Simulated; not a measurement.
# Changed inputs in constrained RPA: ZrSe2 (1H sheet), part 2 of 2

Aim: hold the target of a cRPA run on ZrSe2 (1H sheet) and move one thing at a time.

Constrained RPA on PBEsol, plane waves, PAW.

So far. Step 3 (Changed: 3×3×1 mesh): On the Zr d shell, screening brings the on-site interaction from 8.7 eV down to U = 1.87 eV. Step 5 (Changed: smooth pair densities): On the Zr d shell, screening brings the on-site interaction from 8.5 eV down to U = 2.03 eV.

### 6. Changed: spin-orbit coupling, which the program doesn't serve

This step: constrained RPA on PBEsol with spin-orbit coupling, plane waves, PAW.

The input, input.yaml:

```yaml
crystal:
  lattice:
    - [-3.15596551, 1.82209753, 0.0]
    - [0.0, -3.64419507, 0.0]
    - [0.0, 0.0, 30.62976044]
  atoms:
    - { symbol: Zr, position: [0.0, 0.0, 0.3113549128] }
    - { symbol: Se, position: [0.3333333333, 0.6666666667, 0.3662610934] }
    - { symbol: Se, position: [0.3333333333, 0.6666666667, 0.2564487321] }
  periodic: [true, true, false]
kpoints:
  mp_grid: { grid: [6, 6, 1] }
hamiltonian:
  xc: pbesol
scf:
  occupations: { method: gaussian, width: 0.08 }
  n_extra_bands: 19
  max_iter: 150
  lower_state_search: "off"
magnetization:
  noncollinear: true
  spin_orbit: true
output:
  crpa:
    kmesh: [6, 6, 1]
    target_bands: [c1, c5]
    projections: [{ species: Zr, l: d, shell: 4 }]
```

Run with:

```
> dft run input.yaml --threads 4 --pin off --max-ram 14745MiB --backend cpu --events-out ev --progress --plain --runs-dir out
```

Numbers of over 12 decimals in the logs are rounded to 6 here.

Log:

```text
Error: output.crpa with magnetization.noncollinear: true — the cRPA pipeline runs scalar-band solve channels only (unpolarised or collinear) — spinor oscillator elements are not implemented; use a collinear or unpolarised deck, or drop the output.crpa: request
```

Wall time 0.03 s (4 threads of Arm Neoverse V1, shared host); peak memory 0.034 GiB.

The input was rejected at the start.

The program's message: “Error: output.crpa with magnetization.noncollinear: true — the cRPA pipeline runs scalar-band solve channels only (unpolarised or collinear) — spinor oscillator elements are not implemented; use a col …”

The fault put into this input: spin-orbit coupling, which the program doesn't serve.

### 7. Changed: strain +1.5%

This step: constrained RPA on PBEsol, plane waves, PAW.

The cell differs from the one that the last finished run ended in (a 3.644 → 3.699 Å, b 3.644 → 3.699 Å).

input.yaml, the sections that differ from step 6:

```yaml
crystal:
  lattice:
    - [-3.2033049926, 1.849428993, 0.0]
    - [0.0, -3.698857996, 0.0]
    - [0.0, 0.0, 30.62976044]
  atoms:
    - { symbol: Zr, position: [0.0, 0.0, 0.3113549128] }
    - { symbol: Se, position: [0.3333333333, 0.6666666667, 0.3662610934] }
    - { symbol: Se, position: [0.3333333333, 0.6666666667, 0.2564487321] }
  periodic: [true, true, false]
output:
  crpa:
    kmesh: [6, 6, 1]
    target_bands: [c1, c5]
    projections: [{ species: Zr, l: d, shell: 4 }]
  local_orbitals:
    kmesh: [12, 12, 1]
    orbitals: [{ species: Zr, l: d, shell: 4 }]
    window: { bands: [c1, c5] }
    seedname: lo
# kpoints, hamiltonian, scf: as in step 6
# magnetization: removed
```

Log:

```text
[...]
Crystal: 3 atoms, lattice volume = 362.919 Å³
Basis set: ecut = 420 eV, 7123 PW (Γ)
Bands: 41, of which v1, the nominal top of the filled ones, is band 22 counted from 1 (21 counted from 0)
Symmetry: 12 space group operations
[...]
k-points: 7 of 36 (time reversal used)
[...]
χ-basis size per q: N_G = 1260..1343
[...]
screened: U = 2.1276 eV, U' = 1.7322 eV, J = 0.1903 eV
      screened d-shell averages: U_bar = F0 = 1.8112 eV, J_bar = 0.2694 eV
      screened, to within: U = 4.0e-3 eV, U' = 4.0e-3 eV, J = 3.6e-4 eV
      screened d-shell averages, to within: U_bar = 3.3e-3 eV, J_bar = 5.3e-4 eV
      bare: V = 8.6504 eV, V' = 8.0466 eV, J = 0.2880 eV
      bare d-shell averages: V_bar = F0 = 8.1673 eV, J_bar = 0.4087 eV
[...]
[key lines of the parts left out:]
SCF converged after 7 iterations
Free energy (F): -14980.572120 eV
Fermi energy:    -5.986824 eV
```

Run time: 8.6 min. Hardware: 4 threads; peak memory 2.1 GiB.

This step gave:

```yaml
u: 2.128 eV
u_prime_inter_orbital: 1.732 eV
j: 0.1903 eV
bare_v: 8.650 eV
bare_j: 0.2880 eV
stated_bound_on_u: 0.003913 eV
u_over_bare_v: 0.2460
electrons_in_the_window: 0
head_of_the_constrained_inverse_dielectric_matrix: 0.5008
least_eigenvalue_of_the_projection_s_overlap: 0.4791
target_functions: 5
bands_in_the_sums: 54
r_m_s_miss_of_the_model_bands: 8.52e-4 eV
width_of_the_target_bands: 4.460 eV
weight_of_the_projected_orbitals_in_the_window: 0.6696
```

On the Zr d shell, screening brings the on-site interaction from 8.7 eV down to U = 2.13 eV.

### 8. Changed: strain -1.5%

The cell differs from the one that the last finished run ended in (a 3.699 → 3.590 Å, b 3.699 → 3.590 Å).

input.yaml: that of step 7 with these lines changed.

```diff
@@ -2,4 +2,4 @@
   lattice:
-    - [-3.2033049926, 1.849428993, 0.0]
-    - [0.0, -3.698857996, 0.0]
+    - [-3.1086260274, 1.794766067, 0.0]
+    - [0.0, -3.589532144, 0.0]
     - [0.0, 0.0, 30.62976044]
```

Log:

```text
[...]
Crystal: 3 atoms, lattice volume = 341.783 Å³
Basis set: ecut = 420 eV, 6565 PW (Γ)
Bands: 41, of which v1, the nominal top of the filled ones, is band 22 counted from 1 (21 counted from 0)
Symmetry: 12 space group operations
[...]
k-points: 7 of 36 (time reversal used)
[...]
χ-basis size per q: N_G = 1206..1268
[...]
screened: U = 1.9081 eV, U' = 1.5328 eV, J = 0.1822 eV
      screened d-shell averages: U_bar = F0 = 1.6079 eV, J_bar = 0.2573 eV
      screened, to within: U = 3.2e-3 eV, U' = 3.2e-3 eV, J = 3.5e-4 eV
      screened d-shell averages, to within: U_bar = 2.6e-3 eV, J_bar = 5.1e-4 eV
      bare: V = 8.4378 eV, V' = 7.8618 eV, J = 0.2778 eV
      bare d-shell averages: V_bar = F0 = 7.9770 eV, J_bar = 0.3929 eV
[...]
[key lines of the parts left out:]
SCF converged after 7 iterations
Free energy (F): -14980.566996 eV
Fermi energy:    -5.961844 eV
```

Elapsed: 6.3 min, on 4 threads; peak memory 2.1 GiB.

This step gave:

| Quantity | Value |
| --- | --- |
| U | 1.908 eV |
| U prime (inter-orbital) | 1.533 eV |
| J | 0.1822 eV |
| bare V | 8.438 eV |
| bare J | 0.2778 eV |
| stated bound on U | 0.003171 eV |
| U over bare V | 0.2261 |
| electrons in the window | 0 |
| head of the constrained inverse dielectric matrix | 0.4439 |
| least eigenvalue of the projection's overlap | 0.4557 |
| target functions | 5 |
| bands in the sums | 54 |
| r.m.s. miss of the model bands | 0.001364 eV |
| width of the target bands | 5.004 eV |
| weight of the projected orbitals in the window | 0.6526 |

On the Zr d shell, screening brings the on-site interaction from 8.4 eV down to U = 1.91 eV.

### 9. Side by side

Times are wall times on 4 threads of Arm Neoverse V1, shared host, good to a factor of about two.

| run | bare V (eV) | U (eV) | J (eV) | bound on U (eV) | width (eV) | time |
| --- | --- | --- | --- | --- | --- | --- |
| target window | 8.55 | 2.028 | 0.186 | 0.0036 | 4.71 | 8.5 min |
| 3×3×1 mesh | 8.74 | 1.866 | 0.184 | 0.0037 | 4.71 | 1.7 min |
| smooth pair densities | 8.55 | 2.031 | 0.188 | 0.0017 | 4.71 | 7.9 min |
| strain +1.5% | 8.65 | 2.128 | 0.190 | 0.0039 | 4.46 | 8.6 min |
| strain -1.5% | 8.44 | 1.908 | 0.182 | 0.0032 | 5.00 | 6.3 min |

### 10. Outcome

```json
{
 "target window": "U 2.03 eV, J 0.19 eV",
 "3×3×1 mesh": "U 1.87 eV, J 0.18 eV",
 "smooth pair densities": "U 2.03 eV, J 0.19 eV",
 "strain +1.5%": "U 2.13 eV, J 0.19 eV",
 "strain -1.5%": "U 1.91 eV, J 0.18 eV"
}
```

In words: 3×3×1 mesh moves U by −0.16 eV at 0.20 times the time. Smooth pair densities moves U by +0.003 eV (within the solver's bounds, for the mean over orbitals). Strain +1.5% moves U by +0.10 eV. Strain -1.5% moves U by −0.12 eV. The printed bound covers the solver alone, not the mesh, and no denser mesh than the base was run. The parent state is non-magnetic and the interaction static (zero frequency); U depends on the window and the orbitals, so it belongs to this model alone.

[Paths, hosts, dates, memory and timing lines, banners, echoed tables and standing remarks are left out of the program output.]

[Logs are printed without paths, hosts, clocks, repeated set-up lines and the standing remarks that a program may print on its own settings, such as how far it seeks lower states.]

[Runs of the session that timed out or met a known fault of the program may be left out.]

[Hosts, paths, dates, database ids (printed as entryN), source tags and the programs' standing remarks are cut or masked in the printed files.]
